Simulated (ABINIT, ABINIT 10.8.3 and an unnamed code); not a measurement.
**YHSe (P-6m2): Bethe-Salpeter spectra with ABINIT**

Aim: the absorption spectrum of YHSe (P-6m2) with electron-hole interaction, and what each part of the kernel does.

Calculated with ABINIT 10.8.3 and the unnamed code; LDA and many-body steps on it, plane waves.

Report form: the programs' logs are mostly left out.

## 1. The starting structure

It takes space group P-6m2 (No. 187, hexagonal). The conventional cell has a = 3.841 Å, b = 3.841 Å, c = 3.916 Å, α = 90.00°, β = 90.00°, γ = 120.00°. Y has 3 H at 2.22 Å and 6 Se at 2.96 Å nearest. Nearest to H lie 3 Y at 2.22 Å. Nearest to Se lie 6 H at 2.96 Å and 6 Y at 2.96 Å. Farther neighbours and most contacts between anions are not listed.

The cell and positions are those that the Materials Project relaxed with its own functionals (PBE, PBE+U or r2SCAN), kept fixed.

## 2. Empty states on the mesh, 3×3×4 mesh, 42 bands

This step: ABINIT 10.8.3; DFT, LDA, plane waves, norm-conserving pseudopotentials.

The sums over transitions need many empty states on a uniform mesh; this step solves for them.

File run.abi:

```
acell 3*1.0 Angstrom
rprim 
  3.840931335803 -0.000000000001 0.000000000000
  -1.920465667901 3.326344110998 0.000000000000
  0.000000000000 0.000000000000 3.915549560000
ntypat 3
znucl 39 1 34
natom 3
typat 1 2 3
xred 
  0.000000000000 0.000000000000 0.000000000000
  0.333333333333 0.666666666667 0.000000000000
  0.666666666667 0.333333333333 0.500000000000
pp_dirpath "pseudos"
pseudos "Y.upf, H.upf, Se.upf"
ecut 39
ngkpt 3 3 4
nshiftk 1
shiftk 0 0 0
kptopt 1
chksymbreak 0
iscf -2
irdden 1
istwfk *1
nband 42
nbdbuf 4
tolwfr 1e-09
nstep 60
prtvol 0
indata_prefix "in"
outdata_prefix "out"
tmpdata_prefix "tmp"
```

Launch:

```console
$ OMP_NUM_THREADS=1 mpirun -n 4 abinit run.abi > log
```

Numbers from this step:

| Quantity | Value |
| --- | --- |
| gap | 1.365 eV |
| k of the valence top | 0, 0, 0.5 |
| k of the conduction bottom | 0, 0, 0 |
| least direct gap | 1.739 eV |
| k points computed | 9 |
| lowest point of the top converged band, above the valence top | 25.90 eV |

On this mesh the gap is 1.365 eV.

The density comes from a self-consistent run that is not shown.

## 3. Screening, 3×3×4 mesh, 38 bands, screening to 98 eV

The RPA dielectric matrix is built and inverted for each q.

This step: RPA screening on LDA, plane waves, norm-conserving pseudopotentials.

run.abi: that of step 2 with these lines changed.

```diff
@@ -21,10 +21,11 @@
 chksymbreak 0
-iscf -2
-irdden 1
 istwfk *1
-nband 42
-nbdbuf 4
-tolwfr 1e-09
-nstep 60
-prtvol 0
+occopt 1
+irdwfk 1
+optdriver 3
+nband 38
+ecuteps 3.6
+inclvkb 2
+awtr 1
+symchi 1
 indata_prefix "in"
```

This step gave:

| Property | Result |
| --- | --- |
| ε∞ with local fields, on this mesh, along the program's q direction | 11.43 |
| the same without local fields | 12.63 |
| plasma frequency | 27.78 eV |
| plane waves in the screening matrix | 109 |

Local fields lower ε∞ by 10 %. On a Γ-centred mesh this coarse the value itself is usually too large, while a short band sum pulls it down.

## 4. Self-energy, 3×3×4 mesh, 38 bands, screening to 98 eV

The self-energy is evaluated for the states that the input lists, and the levels follow from it, in one-shot runs by the linearised quasiparticle equation.

This step: G0W0 on LDA, plane waves, norm-conserving pseudopotentials.

run.abi: that of step 3 with these lines changed.

```diff
@@ -24,8 +24,17 @@
 irdwfk 1
-optdriver 3
+optdriver 4
 nband 38
+gwcalctyp 0
+ecutsigx 39
+symsigma 1
+nkptgw 2
+kptgw 
+  0.0000000000 0.0000000000 0.5000000000
+  0.0000000000 0.0000000000 0.0000000000
+bdgw 
+  12 16
+  13 17
 ecuteps 3.6
-inclvkb 2
-awtr 1
-symchi 1
+irdscr 1
+ppmodel 1
 indata_prefix "in"
```

This step gave:

* G0W0 gap on the points computed: 2.590 eV
* starting gap on the mesh: 1.365 eV
* k of the valence top: 0, 0, 0.5
* k of the conduction bottom: 0, 0, 0
* least direct G0W0 gap on the computed points: 3.282 eV

The gap on the mesh goes from 1.36 eV to 2.59 eV, a correction of +1.23 eV.

The gap opens by 1.225 eV; the next steps shift the empty bands rigidly by 1.225 eV. The least direct G0W0 gap is 3.282 eV, so this shift leaves the direct transitions −0.32 eV off.

## 5. Excitons

Optical absorption needs the electron-hole interaction, solved here in a basis of vertical transitions on the mesh.

This step: Bethe-Salpeter equation on LDA with a scissors shift, plane waves, norm-conserving pseudopotentials.

run.abi: that of step 4 with these lines changed.

```diff
@@ -24,17 +24,17 @@
 irdwfk 1
-optdriver 4
-nband 38
-gwcalctyp 0
-ecutsigx 39
-symsigma 1
-nkptgw 2
-kptgw 
-  0.0000000000 0.0000000000 0.5000000000
-  0.0000000000 0.0000000000 0.0000000000
-bdgw 
-  12 16
-  13 17
+optdriver 99
+bs_calctype 1
+mbpt_sciss 1.225 eV
+bs_loband 11
+nband 20
+bs_exchange_term 1
+bs_coulomb_term 11
+bs_coupling 0
+bs_algorithm 1
+bs_freq_mesh 0 9 0.05 eV
+zcut 0.15 eV
 ecuteps 3.6
+ecutwfn 19.5
+inclvkb 2
 irdscr 1
-ppmodel 1
 indata_prefix "in"
```

Numbers from this step:

| Quantity | Value |
| --- | --- |
| direct gap of the transition levels | 2.964 eV |
| transitions in the window | 864 |
| first strong exciton (over a fiftieth of the strongest listed) | 2.709 eV |
| lowest state | 2.709 eV |
| binding of the lowest state below the direct gap | 0.2545 eV |
| Coulomb term of one mesh cell | 0.2942 eV |

The binding is 0.87 times the screened Coulomb term of one mesh cell (0.29 eV), so it is not shown settled.

The lowest state lies at 2.709 eV, 0.255 eV under the direct gap.

Lines within 3 meV are set at the lowest of them, and the highest group, which the list may cut short, is left out. Lines of the exciton spectrum (strongest = 100):

| position (eV) | lines merged | oscillator strength, relative |
| --- | --- | --- |
| 2.709 | 2 | 100 |
| 3.728 | 1 | 33 |
| 3.733 | 1 | 0.0 |
| 3.803 | 2 | 0.1 |
| 3.811 | 2 | 41 |
| 3.851 | 1 | 0.0 |
| 3.856 | 2 | 0.1 |
| 3.865 | 1 | 8.4 |
| 3.880 | 2 | 51 |
| 3.945 | 1 | 2.6 |

The ε₂ has structure finer than the step of the table below, so its rows give means over 0.25 eV, whole bins alone (the curve runs from 0 to 9 eV). Peaks (eV: height): BSE 2.700: 18.5, 3.850: 22.5, 5.100: 17.7, 5.600: 20.8; no electron-hole interaction 2.950: 16.1, 4.050: 19.3, 5.950: 20.7, 6.850: 17.0; Kohn-Sham, no shift 1.750: 16.1, 2.850: 19.3, 4.700: 20.6, 5.600: 17.0.

Mean over the three Cartesian directions of q; broadening 0.15 eV; transition window only. Limits: finite bands, cutoff and mesh; exchange with frozen shells missing; no spin-orbit coupling; coarse k mesh; exciton not shown settled in the k mesh. Table of ε₂ by photon energy; means over each step:

| photon energy (eV) | BSE | no electron-hole interaction | Kohn-Sham, no shift |
| --- | --- | --- | --- |
| 0.25 | 0.0432 | 0.0316 | 0.113 |
| 0.50 | 0.0895 | 0.0649 | 0.247 |
| 0.75 | 0.143 | 0.102 | 0.443 |
| 1.00 | 0.208 | 0.146 | 0.797 |
| 1.25 | 0.296 | 0.202 | 1.68 |
| 1.50 | 0.424 | 0.277 | 5.46 |
| 1.75 | 0.637 | 0.388 | 13.3 |
| 2.00 | 1.06 | 0.572 | 5.35 |
| 2.25 | 2.22 | 0.938 | 3.03 |
| 2.50 | 7.46 | 1.92 | 5.19 |
| 2.75 | 14.9 | 6.37 | 15.2 |
| 3.00 | 5.40 | 13.1 | 12.5 |
| 3.25 | 3.48 | 4.84 | 6.03 |
| 3.50 | 6.51 | 3.10 | 9.03 |
| 3.75 | 18.4 | 5.83 | 12.0 |
| 4.00 | 13.6 | 16.1 | 10.9 |
| 4.25 | 6.98 | 11.4 | 12.9 |
| 4.50 | 11.1 | 6.07 | 14.8 |
| 4.75 | 14.3 | 9.48 | 19.6 |
| 5.00 | 16.3 | 12.1 | 15.3 |
| 5.25 | 13.6 | 10.9 | 14.1 |
| 5.50 | 18.0 | 13.0 | 15.8 |
| 5.75 | 17.1 | 15.5 | 13.2 |
| 6.00 | 12.4 | 19.3 | 8.58 |
| 6.25 | 12.7 | 15.1 | 7.70 |
| 6.50 | 12.6 | 14.1 | 7.01 |
| 6.75 | 8.82 | 16.0 | 6.71 |
| 7.00 | 7.04 | 12.5 | 7.81 |
| 7.25 | 5.81 | 8.53 | 4.61 |
| 7.50 | 5.57 | 7.56 | 4.65 |
| 7.75 | 6.11 | 6.95 | 3.50 |
| 8.00 | 5.88 | 6.88 | 2.23 |
| 8.25 | 3.57 | 7.61 | 2.36 |
| 8.50 | 4.47 | 4.42 | 2.82 |
| 8.75 | 3.26 | 4.71 | 3.79 |

## 6. Triplet (no exchange term)

run.abi: that of step 5 with these lines changed.

```diff
@@ -27,5 +27,5 @@
 mbpt_sciss 1.225 eV
-bs_loband 11
-nband 20
-bs_exchange_term 1
+bs_loband 12
+nband 19
+bs_exchange_term 0
 bs_coulomb_term 11
@@ -33,3 +33,3 @@
 bs_algorithm 1
-bs_freq_mesh 0 9 0.05 eV
+bs_freq_mesh 0 7 0.05 eV
 zcut 0.15 eV
```

The lowest triplet lies at 2.684 eV; without spin-orbit coupling triplets are dark, so no spectrum is read.

## 7. Beyond Tamm-Dancoff

run.abi: that of step 6 with these lines changed.

```diff
@@ -29,5 +29,5 @@
 nband 19
-bs_exchange_term 0
+bs_exchange_term 1
 bs_coulomb_term 11
-bs_coupling 0
+bs_coupling 1
 bs_algorithm 1
```

Numbers from this step:

* direct gap of the transition levels: 2.964 eV
* transitions in the window: 540
* lowest state: 2.71 eV
* binding of the lowest state below the direct gap: 0.2536 eV
* Coulomb term of one mesh cell: 0.2942 eV

The binding is 0.86 times the screened Coulomb term of one mesh cell (0.29 eV), so it is not shown settled.

The lowest state lies at 2.710 eV, 0.254 eV under the direct gap.

The ε₂ has structure finer than the step of the table below, so its rows give means over 0.2 eV, whole bins alone (the curve runs from 0 to 6.95 eV). Peaks (eV: height): BSE 2.70: 18.1, 3.85: 21.9, 5.10: 17.0, 5.60: 20.1; no electron-hole interaction 2.95: 16.1, 4.05: 19.3, 5.95: 20.7, 6.85: 17.0; Kohn-Sham, no shift 1.75: 16.1, 2.85: 19.3, 4.70: 20.6, 5.60: 16.9.

Mean over the three Cartesian directions of q; broadening 0.15 eV; transition window only. Limits: finite bands, cutoff and mesh; exchange with frozen shells missing; no spin-orbit coupling; coarse k mesh; exciton not shown settled in the k mesh. ε₂ against photon energy; means over each step:

| photon energy (eV) | BSE | no electron-hole interaction | Kohn-Sham, no shift |
| --- | --- | --- | --- |
| 0.2 | 0.0333 | 0.0249 | 0.0884 |
| 0.4 | 0.0681 | 0.0508 | 0.188 |
| 0.6 | 0.106 | 0.0785 | 0.312 |
| 0.8 | 0.149 | 0.109 | 0.491 |
| 1.0 | 0.201 | 0.145 | 0.787 |
| 1.2 | 0.267 | 0.188 | 1.39 |
| 1.4 | 0.354 | 0.242 | 3.05 |
| 1.6 | 0.479 | 0.313 | 9.32 |
| 1.8 | 0.675 | 0.413 | 13.1 |
| 2.0 | 1.02 | 0.566 | 5.11 |
| 2.2 | 1.78 | 0.828 | 3.02 |
| 2.4 | 4.01 | 1.36 | 3.60 |
| 2.6 | 12.2 | 2.78 | 7.99 |
| 2.8 | 13.4 | 8.16 | 17.4 |
| 3.0 | 5.06 | 13.8 | 12.5 |
| 3.2 | 3.31 | 5.80 | 6.08 |
| 3.4 | 4.25 | 3.14 | 7.27 |
| 3.6 | 9.87 | 3.44 | 10.7 |
| 3.8 | 20.1 | 7.07 | 12.1 |
| 4.0 | 13.0 | 16.7 | 10.8 |
| 4.2 | 6.63 | 13.8 | 12.6 |
| 4.4 | 8.60 | 6.41 | 12.8 |
| 4.6 | 12.5 | 6.88 | 18.0 |
| 4.8 | 14.0 | 10.3 | 19.1 |
| 5.0 | 15.9 | 12.3 | 15.1 |
| 5.2 | 14.0 | 10.8 | 14.3 |
| 5.4 | 14.0 | 12.3 | 14.6 |
| 5.6 | 19.5 | 12.8 | 16.4 |
| 5.8 | 15.0 | 17.2 | 11.6 |
| 6.0 | 11.7 | 19.6 | 8.40 |
| 6.2 | 12.2 | 15.3 | 7.97 |
| 6.4 | 12.4 | 14.4 | 6.95 |
| 6.6 | 11.2 | 14.3 | 6.31 |
| 6.8 | 7.56 | 16.4 | 6.58 |

## 8. Dielectric constant by perturbation theory

This step: unnamed code; DFT, LDA, linear response to an electric field, plane waves, PAW.

ε∞ sets how strongly the crystal screens. Perturbation theory gives it with local fields and without a sum over empty bands.

File input.yaml:

```yaml
crystal:
  lattice:
    - [3.8409313358, 0.0, 0.0]
    - [-1.9204656679, 3.326344111, 0.0]
    - [0.0, 0.0, 3.91554956]
  atoms:
    - { symbol: "Y", position: [0.0, 0.0, 0.0] }
    - { symbol: H, position: [0.3333333333, 0.6666666667, 0.0] }
    - { symbol: Se, position: [0.6666666667, 0.3333333333, 0.5] }
kpoints:
  mp_grid: { grid: [6, 6, 6] }
hamiltonian:
  xc: lda
scf:
  occupations: { method: fixed }
dielectric: {}
```

Launch:

```console
$ dft run input.yaml --threads 4 --pin off --max-ram 5529MiB --backend cpu --events-out ev --progress --plain --runs-dir out
```

Run time: 42 s. Hardware: 4 threads; peak memory 0.9 GiB.

The field response gives a mean ε∞ of 9.06, which the model screening below takes as its input.

## 9. Model screening

This step: ABINIT 10.8.3; Bethe-Salpeter equation on LDA with a scissors shift, plane waves, norm-conserving pseudopotentials.

run.abi: that of step 7 with these lines changed.

```diff
@@ -27,9 +27,9 @@
 mbpt_sciss 1.225 eV
-bs_loband 12
-nband 19
+bs_loband 11
+nband 20
 bs_exchange_term 1
-bs_coulomb_term 11
-bs_coupling 1
-bs_algorithm 1
-bs_freq_mesh 0 7 0.05 eV
+bs_coulomb_term 21
+bs_coupling 0
+bs_algorithm 2
+bs_freq_mesh 0 9 0.05 eV
 zcut 0.15 eV
@@ -38,3 +38,6 @@
 inclvkb 2
-irdscr 1
+mdf_epsinf 9.06
+irdden 1
+bs_haydock_niter 300
+bs_haydock_tol -0.02 0
 indata_prefix "in"
```

Launch:

```console
$ OMP_NUM_THREADS=1 mpirun -n 4 abinit run.abi > log
```

Numbers from this step:

```yaml
direct_gap_of_the_transition_levels: 2.964 eV
transitions_in_the_window: 864
coulomb_term_of_one_mesh_cell: 0.3712 eV
```

The ε₂ has structure finer than the step of the table below, so its rows give means over 0.25 eV, whole bins alone (the curve runs from 0 to 9 eV). Peaks (eV: height): BSE 2.650: 17.9, 3.750: 21.1, 5.050: 16.1, 5.550: 20.7; no electron-hole interaction 2.950: 16.1, 4.050: 19.3, 5.950: 20.7, 6.850: 17.0; Kohn-Sham, no shift 1.750: 16.1, 2.850: 19.3, 4.700: 20.6, 5.600: 17.0.

Mean over the three Cartesian directions of q; broadening 0.15 eV; transition window only. Limits: finite bands, cutoff and mesh; exchange with frozen shells missing; no spin-orbit coupling; coarse k mesh; exciton not shown settled in the k mesh. ε₂ against photon energy; means over each step:

| photon energy (eV) | BSE | no electron-hole interaction | Kohn-Sham, no shift |
| --- | --- | --- | --- |
| 0.25 | 0.0442 | 0.0316 | 0.113 |
| 0.50 | 0.0916 | 0.0649 | 0.247 |
| 0.75 | 0.146 | 0.102 | 0.443 |
| 1.00 | 0.215 | 0.146 | 0.797 |
| 1.25 | 0.307 | 0.202 | 1.68 |
| 1.50 | 0.446 | 0.277 | 5.46 |
| 1.75 | 0.685 | 0.388 | 13.3 |
| 2.00 | 1.19 | 0.572 | 5.35 |
| 2.25 | 2.73 | 0.938 | 3.03 |
| 2.50 | 10.1 | 1.92 | 5.19 |
| 2.75 | 12.4 | 6.37 | 15.2 |
| 3.00 | 4.18 | 13.1 | 12.5 |
| 3.25 | 3.52 | 4.84 | 6.03 |
| 3.50 | 8.21 | 3.10 | 9.03 |
| 3.75 | 18.8 | 5.83 | 12.0 |
| 4.00 | 9.97 | 16.1 | 10.9 |
| 4.25 | 7.06 | 11.4 | 12.9 |
| 4.50 | 11.6 | 6.07 | 14.8 |
| 4.75 | 13.4 | 9.48 | 19.6 |
| 5.00 | 15.1 | 12.1 | 15.3 |
| 5.25 | 13.3 | 10.9 | 14.1 |
| 5.50 | 19.0 | 13.0 | 15.8 |
| 5.75 | 15.8 | 15.5 | 13.2 |
| 6.00 | 13.3 | 19.3 | 8.58 |
| 6.25 | 13.6 | 15.1 | 7.70 |
| 6.50 | 13.2 | 14.1 | 7.01 |
| 6.75 | 8.50 | 16.0 | 6.71 |
| 7.00 | 7.29 | 12.5 | 7.81 |
| 7.25 | 5.87 | 8.53 | 4.61 |
| 7.50 | 5.89 | 7.56 | 4.65 |
| 7.75 | 6.76 | 6.95 | 3.50 |
| 8.00 | 5.57 | 6.88 | 2.23 |
| 8.25 | 3.66 | 7.61 | 2.36 |
| 8.50 | 4.69 | 4.42 | 2.82 |
| 8.75 | 2.89 | 4.71 | 3.79 |

## 10. Empty states on the mesh, 3×3×4 mesh, 29 bands

This step: DFT, LDA, plane waves, norm-conserving pseudopotentials.

File run.abi:

```
acell 3*1.0 Angstrom
rprim 
  3.840931335803 -0.000000000001 0.000000000000
  -1.920465667901 3.326344110998 0.000000000000
  0.000000000000 0.000000000000 3.915549560000
ntypat 3
znucl 39 1 34
natom 3
typat 1 2 3
xred 
  0.000000000000 0.000000000000 0.000000000000
  0.333333333333 0.666666666667 0.000000000000
  0.666666666667 0.333333333333 0.500000000000
pp_dirpath "pseudos"
pseudos "Y.upf, H.upf, Se.upf"
ecut 39
ngkpt 3 3 4
nshiftk 1
shiftk 0.11 0.21 0.31
kptopt 3
chksymbreak 0
iscf -2
irdden 1
istwfk *1
nband 29
nbdbuf 4
tolwfr 1e-09
nstep 60
prtvol 0
indata_prefix "in"
outdata_prefix "out"
tmpdata_prefix "tmp"
```

This step gave:

```yaml
gap: 2.504 eV
k_of_the_valence_top: 0.0367, 0.07, -0.4225
k_of_the_conduction_bottom: 0.0367, 0.07, -0.4225
least_direct_gap: 2.504 eV
k_points_computed: 36
lowest_point_of_the_top_converged_band_above_the_valence_top: 13.67 eV
```

On this mesh the gap is 2.504 eV.

## 11. Shifted k mesh (3×3×4)

This step: Bethe-Salpeter equation on LDA with a scissors shift, plane waves, norm-conserving pseudopotentials.

run.abi: that of step 10 with these lines changed.

```diff
@@ -21,10 +21,23 @@
 chksymbreak 0
-iscf -2
+istwfk *1
+occopt 1
+irdwfk 1
+optdriver 99
+bs_calctype 1
+mbpt_sciss 1.225 eV
+bs_loband 11
+nband 20
+bs_exchange_term 1
+bs_coulomb_term 21
+bs_coupling 0
+bs_algorithm 2
+bs_freq_mesh 0 10 0.1 eV
+zcut 0.15 eV
+ecuteps 3
+ecutwfn 19.5
+inclvkb 2
+mdf_epsinf 9.06
 irdden 1
-istwfk *1
-nband 29
-nbdbuf 4
-tolwfr 1e-09
-nstep 60
-prtvol 0
+bs_haydock_niter 300
+bs_haydock_tol -0.02 0
 indata_prefix "in"
```

Numbers from this step:

- direct gap of the transition levels: 3.729 eV
- transitions in the window: 864
- Coulomb term of one mesh cell: 0.3712 eV

Mean over the three Cartesian directions of q; broadening 0.15 eV; transition window only. Limits: finite bands, cutoff and mesh; exchange with frozen shells missing; no spin-orbit coupling; coarse k mesh; exciton not shown settled in the k mesh. ε₂ against photon energy; read off at these points:

| photon energy (eV) | BSE | no electron-hole interaction | Kohn-Sham, no shift |
| --- | --- | --- | --- |
| 0.000 | 0 | 0 | 0 |
| 0.250 | 0.0197 | 0.0149 | 0.0346 |
| 0.500 | 0.0402 | 0.0302 | 0.0713 |
| 0.750 | 0.0622 | 0.0465 | 0.113 |
| 1.000 | 0.0866 | 0.0642 | 0.163 |
| 1.250 | 0.115 | 0.0842 | 0.228 |
| 1.500 | 0.149 | 0.107 | 0.321 |
| 1.750 | 0.192 | 0.135 | 0.473 |
| 2.000 | 0.248 | 0.170 | 0.768 |
| 2.250 | 0.328 | 0.215 | 1.72 |
| 2.500 | 0.450 | 0.277 | 5.21 |
| 2.750 | 0.676 | 0.370 | 4.41 |
| 3.000 | 1.20 | 0.523 | 5.31 |
| 3.250 | 3.49 | 0.856 | 7.87 |
| 3.400 | 6.33 | 1.28 | 10.8 |
| 3.500 | 5.74 | 1.88 | 11.9 |
| 3.700 | 4.22 | 4.89 | 13.5 |
| 3.750 | 4.57 | 5.25 | 13.5 |
| 4.000 | 6.31 | 4.13 | 10.9 |
| 4.250 | 12.1 | 5.34 | 9.93 |
| 4.500 | 14.7 | 8.34 | 14.3 |
| 4.700 | 15.5 | 11.8 | 17.1 |
| 4.750 | 14.9 | 12.0 | 16.7 |
| 5.000 | 11.4 | 13.7 | 17.4 |
| 5.250 | 13.4 | 10.6 | 13.3 |
| 5.500 | 18.9 | 10.1 | 12.2 |
| 5.750 | 17.0 | 14.9 | 10.7 |
| 6.000 | 14.4 | 16.6 | 9.30 |
| 6.200 | 10.4 | 17.3 | 9.19 |
| 6.250 | 10.3 | 17.1 | 8.82 |
| 6.500 | 10.2 | 12.9 | 7.41 |
| 6.750 | 8.37 | 12.3 | 6.08 |
| 7.000 | 8.06 | 10.2 | 5.81 |
| 7.250 | 6.88 | 9.36 | 4.60 |
| 7.500 | 5.71 | 8.62 | 4.32 |
| 7.750 | 5.20 | 7.22 | 4.29 |
| 8.000 | 4.48 | 6.03 | 3.83 |
| 8.250 | 3.42 | 5.71 | 3.79 |
| 8.500 | 4.06 | 4.42 | 3.05 |
| 8.750 | 3.76 | 4.44 | 3.66 |
| 9.000 | 3.38 | 4.19 | 3.99 |
| 9.250 | 3.16 | 3.83 | 3.41 |
| 9.500 | 3.04 | 3.76 | 3.29 |
| 9.750 | 3.69 | 3.13 | 2.50 |
| 10.000 | 3.44 | 3.70 | 1.82 |

[end of part 1 of 2]

[Paths, hosts, dates, memory and timing lines, banners, echoed tables and standing remarks are left out of the program output.]

[Logs are printed without paths, hosts, clocks, repeated set-up lines and the standing remarks that a program may print on its own settings, such as how far it seeks lower states.]

[Runs of the session that timed out or met a known fault of the program may be left out.]

[Hosts, paths, dates, database ids (printed as entryN), source tags and the programs' standing remarks are cut or masked in the printed files.]

[G0W0 gaps are taken among the corrected bands and points alone; a level outside them can change the order at an edge.]

[Where the unnamed code stands beside ABINIT at settings called matched, ABINIT's density can come from a denser mesh and the files from another edition; pairs whose starting gaps differed by over 0.03 eV were left out, so agreement reads better than it is.]
